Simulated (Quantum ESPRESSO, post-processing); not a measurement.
# AlP/GaP(110) interfaces, stepped through the in-plane cubic lattice constant, part 8 of 10

Aim: how the results for AlP/GaP(110) interfaces change with the in-plane cubic lattice constant.

Quantum ESPRESSO 7.5; plane-wave DFT, PBE, GBRV ultrasoft pseudopotentials.

So far. Step 13 (Variable-cell relaxation, 5.447 Å):  The last row is no step: it is a fresh SCF in the final cell with a new plane-wave basis, +0 meV from the row before. Step 17 (Relaxing cell and ions, 5.533 Å):  The last row is no step: it is a fresh SCF in the final cell with a new plane-wave basis, +0 meV from the row before.

The structure was built from a prototype and need not be the compound's stable phase.

## (19) Variable-cell relaxation, 5.533 Å

System of this step: GaP, held at a = 5.533 Å in the (110) plane. The structure is orthorhombic, space group Imm2 (No. 44). The conventional cell has a = 3.894 Å, b = 3.912 Å, c = 5.533 Å, α = 90.00°, β = 90.00°, γ = 90.00°. Nearest to Ga lie 4 P at 2.39 to 2.40 Å. P has 4 Ga at 2.39 to 2.40 Å nearest. Farther neighbours are not listed.

The input, m6.relax.in:

```
&control
  prefix = 'm6.relax'
  outdir = './out'
  pseudo_dir = './pseudo'
  nstep = 70
  forc_conv_thr = 0.0004
  calculation = 'vc-relax'
/
&system
  ibrav = 0
  nat = 4
  ntyp = 2
  ecutwfc = 48
  ecutrho = 240
  occupations = 'smearing'
  smearing = 'fd'
  degauss = 0.002
/
&electrons
  conv_thr = 1e-09
  mixing_beta = 0.4
  electron_maxstep = 120
/
&ions
/
&cell
  cell_dofree = 'z'
  press_conv_thr = 0.4
/
ATOMIC_SPECIES
  Ga  69.7230  ga_pbe_v1.4.uspp.F.UPF
  P   30.9738  p_pbe_v1.5.uspp.F.UPF
CELL_PARAMETERS angstrom
  5.53300000000000 0.00000000000000 0.00000000000000
  0.00000000000000 3.91242182030517 0.00000000000000
  0.00000000000000 0.00000000000000 3.89403343774973
ATOMIC_POSITIONS crystal
  Ga  0.000000000000 0.000000000000 0.000000000000
  P   0.250000000000 0.500000000000 0.000000000000
  Ga  0.500000000000 0.500000000000 0.500000000000
  P   0.750000000000 0.000000000000 0.500000000000
K_POINTS automatic
  3 4 4 0 0 0
```

Command:

```console
OMP_NUM_THREADS=1 mpirun -n 4 pw.x -nk 2 -in m6.relax.in > m6.relax.out
```

The log of the run:

```text
[banner, memory and clock lines left out]
Program PWSCF v.7.5 starts
[...]
Message from routine setup:
[...]
number of electrons       =        48.00
     number of Kohn-Sham states=           29
     kinetic-energy cutoff     =      48.0000  Ry
     charge density cutoff     =     240.0000  Ry
[...]
number of k points=    18  Fermi-Dirac smearing, width (Ry)=  0.0020
[...]
Dense  grid:    35779 G-vectors     FFT dimensions: (  54,  40,  40)
[...]
Starting wfcs are   32 randomized atomic wfcs
[...]
estimated scf accuracy    <      14.00233373 Ry
[...]
estimated scf accuracy    <       1.78239825 Ry
[...]
estimated scf accuracy    <       0.19330592 Ry
[...]
estimated scf accuracy    <       0.00398015 Ry
[...]
estimated scf accuracy    <       0.00095867 Ry
[...]
estimated scf accuracy    <       0.00033314 Ry
[...]
estimated scf accuracy    <       0.00002034 Ry
[...]
estimated scf accuracy    <       0.00000375 Ry
[...]
estimated scf accuracy    <       0.00000003 Ry
[...]
estimated scf accuracy    <       0.00000005 Ry
[...]
estimated scf accuracy    <       0.00000001 Ry
[...]
the Fermi energy is     7.9394 ev
!    total energy              =    -861.84043905 Ry
     estimated scf accuracy    <          4.8E-11 Ry
     smearing contrib. (-TS)   =      -0.00000000 Ry
     internal energy E=F+TS    =    -861.84043905 Ry
[...]
one-electron contribution =    -801.39523995 Ry
     hartree contribution      =     416.73041702 Ry
     xc contribution           =    -108.93410884 Ry
     ewald contribution        =    -368.24150728 Ry
     convergence has been achieved in  12 iterations
[...]
Total force =     0.002320     Total SCF correction =     0.000006
[...]
estimated scf accuracy    <       0.00000009 Ry
[...]
estimated scf accuracy    <       0.00000002 Ry
[...]
estimated scf accuracy    <          1.5E-09 Ry
[...]
the Fermi energy is     7.9440 ev
!    total energy              =    -861.84044485 Ry
     estimated scf accuracy    <          2.1E-10 Ry
     smearing contrib. (-TS)   =      -0.00000000 Ry
     internal energy E=F+TS    =    -861.84044485 Ry
[...]
one-electron contribution =    -801.34289772 Ry
     hartree contribution      =     416.70950281 Ry
     xc contribution           =    -108.93463107 Ry
     ewald contribution        =    -368.27241887 Ry
     convergence has been achieved in   4 iterations
[...]
Total force =     0.001526     Total SCF correction =     0.000111
[...]
estimated scf accuracy    <       0.00000008 Ry
[...]
estimated scf accuracy    <       0.00000002 Ry
[...]
estimated scf accuracy    <          1.5E-09 Ry
[...]
estimated scf accuracy    <          2.7E-10 Ry
[...]
the Fermi energy is     7.9490 ev
!    total energy              =    -861.84044869 Ry
     estimated scf accuracy    <          9.3E-12 Ry
     smearing contrib. (-TS)   =      -0.00000000 Ry
     internal energy E=F+TS    =    -861.84044869 Ry
[...]
one-electron contribution =    -801.28520627 Ry
     hartree contribution      =     416.68630876 Ry
     xc contribution           =    -108.93518937 Ry
     ewald contribution        =    -368.30636181 Ry
     convergence has been achieved in   5 iterations
[...]
Total force =     0.000955     Total SCF correction =     0.000011
[...]
estimated scf accuracy    <       0.00000013 Ry
[...]
estimated scf accuracy    <       0.00000003 Ry
[...]
estimated scf accuracy    <          2.4E-09 Ry
[...]
estimated scf accuracy    <          4.3E-10 Ry
[...]
estimated scf accuracy    <          1.6E-11 Ry
[...]
the Fermi energy is     7.9566 ev
!    total energy              =    -861.84045150 Ry
     estimated scf accuracy    <          1.4E-12 Ry
     smearing contrib. (-TS)   =      -0.00000000 Ry
     internal energy E=F+TS    =    -861.84045150 Ry
[...]
one-electron contribution =    -801.19881511 Ry
     hartree contribution      =     416.65160786 Ry
     xc contribution           =    -108.93602724 Ry
     ewald contribution        =    -368.35721701 Ry
     convergence has been achieved in   6 iterations
[...]
Total force =     0.000234     Total SCF correction =     0.000001
[...]
estimated scf accuracy    <       0.00000007 Ry
[...]
estimated scf accuracy    <       0.00000001 Ry
[...]
estimated scf accuracy    <          1.3E-09 Ry
[...]
estimated scf accuracy    <          2.2E-10 Ry
[...]
estimated scf accuracy    <          1.1E-11 Ry
[...]
the Fermi energy is     7.9632 ev
!    total energy              =    -861.84045217 Ry
     estimated scf accuracy    <          4.6E-13 Ry
     smearing contrib. (-TS)   =      -0.00000000 Ry
     internal energy E=F+TS    =    -861.84045217 Ry
[...]
one-electron contribution =    -801.12294201 Ry
     hartree contribution      =     416.62117418 Ry
     xc contribution           =    -108.93677376 Ry
     ewald contribution        =    -368.40191057 Ry
     convergence has been achieved in   6 iterations
[...]
Total force =     0.000156     Total SCF correction =     0.000002
[...]
number of electrons       =        48.00
     number of Kohn-Sham states=           29
     kinetic-energy cutoff     =      48.0000  Ry
     charge density cutoff     =     240.0000  Ry
[...]
number of k points=    18  Fermi-Dirac smearing, width (Ry)=  0.0020
[...]
Dense  grid:    35715 G-vectors     FFT dimensions: (  54,  40,  40)
[...]
Starting wfcs are   32 randomized atomic wfcs
[...]
estimated scf accuracy    <      15.22961706 Ry
[...]
estimated scf accuracy    <       2.20571667 Ry
[...]
estimated scf accuracy    <       0.25209832 Ry
[...]
estimated scf accuracy    <       0.00358414 Ry
[...]
estimated scf accuracy    <       0.00065691 Ry
[...]
estimated scf accuracy    <       0.00054624 Ry
[...]
estimated scf accuracy    <       0.00000307 Ry
[...]
estimated scf accuracy    <       0.00000405 Ry
[...]
estimated scf accuracy    <       0.00000009 Ry
[...]
estimated scf accuracy    <          2.4E-09 Ry
[...]
estimated scf accuracy    <          3.1E-09 Ry
[...]
estimated scf accuracy    <          1.3E-10 Ry
[...]
estimated scf accuracy    <          1.6E-11 Ry
[...]
the Fermi energy is     7.9616 ev
!    total energy              =    -861.84043537 Ry
     estimated scf accuracy    <          2.0E-13 Ry
     smearing contrib. (-TS)   =      -0.00000000 Ry
     internal energy E=F+TS    =    -861.84043537 Ry
[...]
one-electron contribution =    -801.12294520 Ry
     hartree contribution      =     416.62119702 Ry
     xc contribution           =    -108.93677661 Ry
     ewald contribution        =    -368.40191057 Ry
     convergence has been achieved in  14 iterations
[...]
Total force =     0.000157     Total SCF correction =     0.000000
[...]
```

Elapsed: 46 s, on 4 MPI ranks of Arm Neoverse V2, shared host; peak memory 0.36 GiB.

The steps of the relaxation:

| step | energy less that of the first step (eV) | largest force (eV/Å) | volume (Å³) |
| --- | --- | --- | --- |
| 1 | 0.0000 | 0.0298 | 84.30 |
| 2 | -0.0001 | 0.0197 | 84.27 |
| 3 | -0.0001 | 0.0123 | 84.25 |
| 4 | -0.0002 | 0.0030 | 84.22 |
| 5 | -0.0002 | 0.0020 | 84.19 |
| 6 | 0.0001 | 0.0020 | 84.19 |

| cell as run | before | after | change |
| --- | --- | --- | --- |
| a (Å) | 5.533 | 5.533 | +0.0 % |
| b (Å) | 3.912 | 3.912 | -0.0 % |
| c (Å) | 3.894 | 3.889 | -0.1 % |
| volume (Å³/atom) | 21.07 | 21.05 | -0.1 % |

The relaxed structure:

```xyz
4
Lattice="5.5330 0.0000 0.0000 0.0000 3.9124 0.0000 0.0000 0.0000 3.8890" Properties=species:S:1:pos:R:3 pbc="T T T"
Ga    0.0022    0.0000    0.0000
P     1.3810    1.9562    0.0000
Ga    2.7687    1.9562    1.9445
P     4.1475    0.0000    1.9445
```

 The last row is no step: it is a fresh SCF in the final cell with a new plane-wave basis, +0 meV from the row before.

Read from the output:

- free energy: -11725.9365 eV
- Fermi energy: 7.962 eV

## (20) Self-consistent run, 5.533 Å

The input, m6.bulk.in:

```
&control
  prefix = 'm6.bulk'
  outdir = './out'
  pseudo_dir = './pseudo'
  calculation = 'scf'
  tprnfor = .true.
/
&system
  ibrav = 0
  nat = 4
  ntyp = 2
  ecutwfc = 40
  ecutrho = 200
  occupations = 'smearing'
  smearing = 'fd'
  degauss = 0.002
  nbnd = 28
/
&electrons
  conv_thr = 1e-09
  mixing_beta = 0.4
  electron_maxstep = 120
/
ATOMIC_SPECIES
  Ga  69.7230  ga_pbe_v1.4.uspp.F.UPF
  P   30.9738  p_pbe_v1.5.uspp.F.UPF
CELL_PARAMETERS angstrom
  5.53300000000000 0.00000000000000 0.00000000000000
  0.00000000000000 3.91242182000000 0.00000000000000
  0.00000000000000 0.00000000000000 3.88897786600000
ATOMIC_POSITIONS crystal
  Ga  0.000401913700 0.000000000000 0.000000000000
  P   0.249598250300 0.500000000000 0.000000000000
  Ga  0.500401573000 0.500000000000 0.500000000000
  P   0.749598262900 0.000000000000 0.500000000000
K_POINTS automatic
  6 8 8 0 0 0
```

Command:

```console
OMP_NUM_THREADS=1 mpirun -n 4 pw.x -nk 4 -in m6.bulk.in > m6.bulk.out
```

The log of the run:

```text
[banner, memory and clock lines left out]
Program PWSCF v.7.5 starts
[...]
Message from routine setup:
[...]
number of electrons       =        48.00
     number of Kohn-Sham states=           28
     kinetic-energy cutoff     =      40.0000  Ry
     charge density cutoff     =     200.0000  Ry
[...]
number of k points=   100  Fermi-Dirac smearing, width (Ry)=  0.0020
[...]
Dense  grid:    27147 G-vectors     FFT dimensions: (  48,  36,  36)
[...]
Starting wfcs are   32 randomized atomic wfcs
[...]
estimated scf accuracy    <      13.90015976 Ry
[...]
estimated scf accuracy    <       1.75146535 Ry
[...]
estimated scf accuracy    <       0.19148555 Ry
[...]
estimated scf accuracy    <       0.00834835 Ry
[...]
estimated scf accuracy    <       0.00022761 Ry
[...]
estimated scf accuracy    <       0.00017900 Ry
[...]
estimated scf accuracy    <       0.00003455 Ry
[...]
estimated scf accuracy    <       0.00000310 Ry
[...]
estimated scf accuracy    <       0.00000019 Ry
[...]
estimated scf accuracy    <       0.00000001 Ry
[...]
the Fermi energy is     8.0038 ev
!    total energy              =    -861.84237907 Ry
     estimated scf accuracy    <          9.4E-10 Ry
     smearing contrib. (-TS)   =      -0.00000000 Ry
     internal energy E=F+TS    =    -861.84237907 Ry
[...]
one-electron contribution =    -801.12881601 Ry
     hartree contribution      =     416.62056797 Ry
     xc contribution           =    -108.93222044 Ry
     ewald contribution        =    -368.40191058 Ry
     convergence has been achieved in  11 iterations
[...]
Total force =     0.000182     Total SCF correction =     0.000020
[...]
```

The job ended after 29 s (4 MPI ranks; peak memory 0.41 GiB; 1.9 min of CPU time).

Read from the output:

| Item | Value |
| --- | --- |
| free energy | -11725.9629 eV |
| Fermi energy | 8.004 eV |
| valence top, on the run's zero | 7.243 eV |
| conduction bottom, on the run's zero | 8.719 eV |
| gap by band count | 1.476 eV |

## (21) SCF with pw.x, 5.533 Å

System of this step: AlP/GaP(110) superlattice, 6 + 6 layers, a = 5.533 Å in the plane. The cell holds 24 atoms: 6 Al, 12 P and 6 Ga. Cell: a = 5.533 Å, b = 3.912 Å, c = 23.342 Å, α = 90.0°, β = 90.0°, γ = 90.0°. The structure's axis is c.

The input, m6.scf.in:

```
&control
  prefix = 'm6.scf'
  outdir = './out'
  pseudo_dir = './pseudo'
  calculation = 'scf'
  tprnfor = .true.
/
&system
  ibrav = 0
  nat = 24
  ntyp = 3
  ecutwfc = 40
  ecutrho = 200
  occupations = 'smearing'
  smearing = 'fd'
  degauss = 0.002
/
&electrons
  conv_thr = 1e-08
  mixing_beta = 0.4
  electron_maxstep = 160
  mixing_mode = 'TF'
  mixing_ndim = 12
/
ATOMIC_SPECIES
  Al  26.9815  al_pbe_v1.uspp.F.UPF
  P   30.9738  p_pbe_v1.5.uspp.F.UPF
  Ga  69.7230  ga_pbe_v1.4.uspp.F.UPF
CELL_PARAMETERS angstrom
  5.53300000000000 0.00000000000000 0.00000000000000
  0.00000000000000 3.91242182000000 0.00000000000000
  0.00000000000000 0.00000000000000 23.34244243200000
ATOMIC_POSITIONS crystal
  Al  0.000381049800 0.000000000000 0.000000000000
  P   0.249618941800 0.500000000000 0.000000000000
  Al  0.500381044800 0.500000000000 0.083363947225
  P   0.749618963700 0.000000000000 0.083363947225
  Al  0.000381049800 0.000000000000 0.166727894450
  P   0.249618941800 0.500000000000 0.166727894450
  Al  0.500381044800 0.500000000000 0.250091841675
  P   0.749618963700 0.000000000000 0.250091841675
  Al  0.000381049800 0.000000000000 0.333455788899
  P   0.249618941800 0.500000000000 0.333455788899
  Al  0.500381044800 0.500000000000 0.416819736124
  P   0.749618963700 0.000000000000 0.416819736124
  Ga  0.000401913700 0.000000000000 0.500183683349
  P   0.249598250300 0.500000000000 0.500183683349
  Ga  0.500401573000 0.500000000000 0.583486402791
  P   0.749598262900 0.000000000000 0.583486402791
  Ga  0.000401913700 0.000000000000 0.666789122233
  P   0.249598250300 0.500000000000 0.666789122233
  Ga  0.500401573000 0.500000000000 0.750091841675
  P   0.749598262900 0.000000000000 0.750091841675
  Ga  0.000401913700 0.000000000000 0.833394561116
  P   0.249598250300 0.500000000000 0.833394561116
  Ga  0.500401573000 0.500000000000 0.916697280558
  P   0.749598262900 0.000000000000 0.916697280558
K_POINTS automatic
  4 6 1 0 0 0
```

Command:

```console
OMP_NUM_THREADS=1 mpirun -n 4 pw.x -nk 2 -in m6.scf.in > m6.scf.out
```

The log of the run:

```text
[banner, memory and clock lines left out]
Program PWSCF v.7.5 starts
[...]
Message from routine setup:
[...]
number of electrons       =       192.00
     number of Kohn-Sham states=          115
     kinetic-energy cutoff     =      40.0000  Ry
     charge density cutoff     =     200.0000  Ry
[...]
number of k points=    12  Fermi-Dirac smearing, width (Ry)=  0.0020
[...]
Dense  grid:   162977 G-vectors     FFT dimensions: (  48,  36, 200)
[...]
Starting wfcs are  144 randomized atomic wfcs
[...]
negative rho (up, down):  3.643E-04 0.000E+00
[...]
estimated scf accuracy    <    1861.89860542 Ry
[...]
negative rho (up, down):  8.282E-01 0.000E+00
[...]
estimated scf accuracy    <    1193.16291265 Ry
[...]
negative rho (up, down):  3.204E-01 0.000E+00
[...]
estimated scf accuracy    <      18.15955021 Ry
[...]
negative rho (up, down):  6.674E-03 0.000E+00
[...]
estimated scf accuracy    <       7.48288903 Ry
[...]
negative rho (up, down):  6.079E-03 0.000E+00
[...]
estimated scf accuracy    <      27.57607033 Ry
[...]
negative rho (up, down):  3.079E-03 0.000E+00
[...]
estimated scf accuracy    <      14.13991996 Ry
[...]
negative rho (up, down):  2.402E-02 0.000E+00
[...]
estimated scf accuracy    <       3.81564248 Ry
[...]
negative rho (up, down):  1.276E-02 0.000E+00
[...]
estimated scf accuracy    <       1.42979827 Ry
[...]
negative rho (up, down):  3.797E-04 0.000E+00
[...]
estimated scf accuracy    <       1.15630908 Ry
[...]
estimated scf accuracy    <       0.46245964 Ry
[...]
estimated scf accuracy    <       0.28351526 Ry
[...]
negative rho (up, down):  4.051E-05 0.000E+00
[...]
estimated scf accuracy    <       0.21259695 Ry
[...]
estimated scf accuracy    <       0.05987503 Ry
[...]
estimated scf accuracy    <       0.04787743 Ry
[...]
estimated scf accuracy    <       0.01281013 Ry
[...]
estimated scf accuracy    <       0.00895933 Ry
[...]
estimated scf accuracy    <       0.00291594 Ry
[...]
estimated scf accuracy    <       0.00041865 Ry
[...]
estimated scf accuracy    <       0.00006775 Ry
[...]
estimated scf accuracy    <       0.00000658 Ry
[...]
estimated scf accuracy    <       0.00000562 Ry
[...]
estimated scf accuracy    <       0.00000270 Ry
[...]
estimated scf accuracy    <       0.00000134 Ry
[...]
estimated scf accuracy    <       0.00000131 Ry
[...]
estimated scf accuracy    <       0.00000033 Ry
[...]
estimated scf accuracy    <       0.00000036 Ry
[...]
estimated scf accuracy    <       0.00000006 Ry
[...]
estimated scf accuracy    <       0.00000002 Ry
[...]
the Fermi energy is     6.9313 ev
!    total energy              =   -2719.42884901 Ry
     estimated scf accuracy    <          8.5E-09 Ry
     smearing contrib. (-TS)   =      -0.00000000 Ry
     internal energy E=F+TS    =   -2719.42884901 Ry
[...]
one-electron contribution =   -5235.28474529 Ry
     hartree contribution      =    2683.25629290 Ry
     xc contribution           =    -388.07498683 Ry
     ewald contribution        =     220.67459021 Ry
     convergence has been achieved in  29 iterations
[...]
Total force =     0.006182     Total SCF correction =     0.000548
[...]
```

It took 7.2 min on 4 MPI ranks; peak memory 1.5 GiB.

This step gave:

- free energy: -36999.7144 eV
- Fermi energy: 6.931 eV

## (22) The line-up

This step gave:

* mean potential in the stack, first crystal: 2.108 eV
* valence top over the bulk's mean potential, first crystal: 3.630 eV
* conduction bottom over the bulk's mean potential, first crystal: 5.249 eV
* slope of the running mean in the stack, first crystal: 3.00e-5 eV/Å
* period along the stack, first crystal: 3.892 Å
* mean potential in the stack, second crystal: 1.948 eV
* valence top over the bulk's mean potential, second crystal: 4.265 eV
* conduction bottom over the bulk's mean potential, second crystal: 5.741 eV
* slope of the running mean in the stack, second crystal: 3.85e-5 eV/Å
* period along the stack, second crystal: 3.889 Å

(Part 8 of 10 ends here.)

[Logs are printed without paths, hosts, clocks, repeated set-up lines and the standing remarks that a program may print on its own settings, such as how far it seeks lower states.]

[Hosts, paths, dates, database ids (printed as entryN), source tags and the programs' standing remarks are cut or masked in the printed files.]

[Maps of the electrostatic potential energy from the unnamed code leave out the sawtooth potential of an applied field or a dipole correction, so their vacuum need not be flat; planar profiles and work functions include it.]
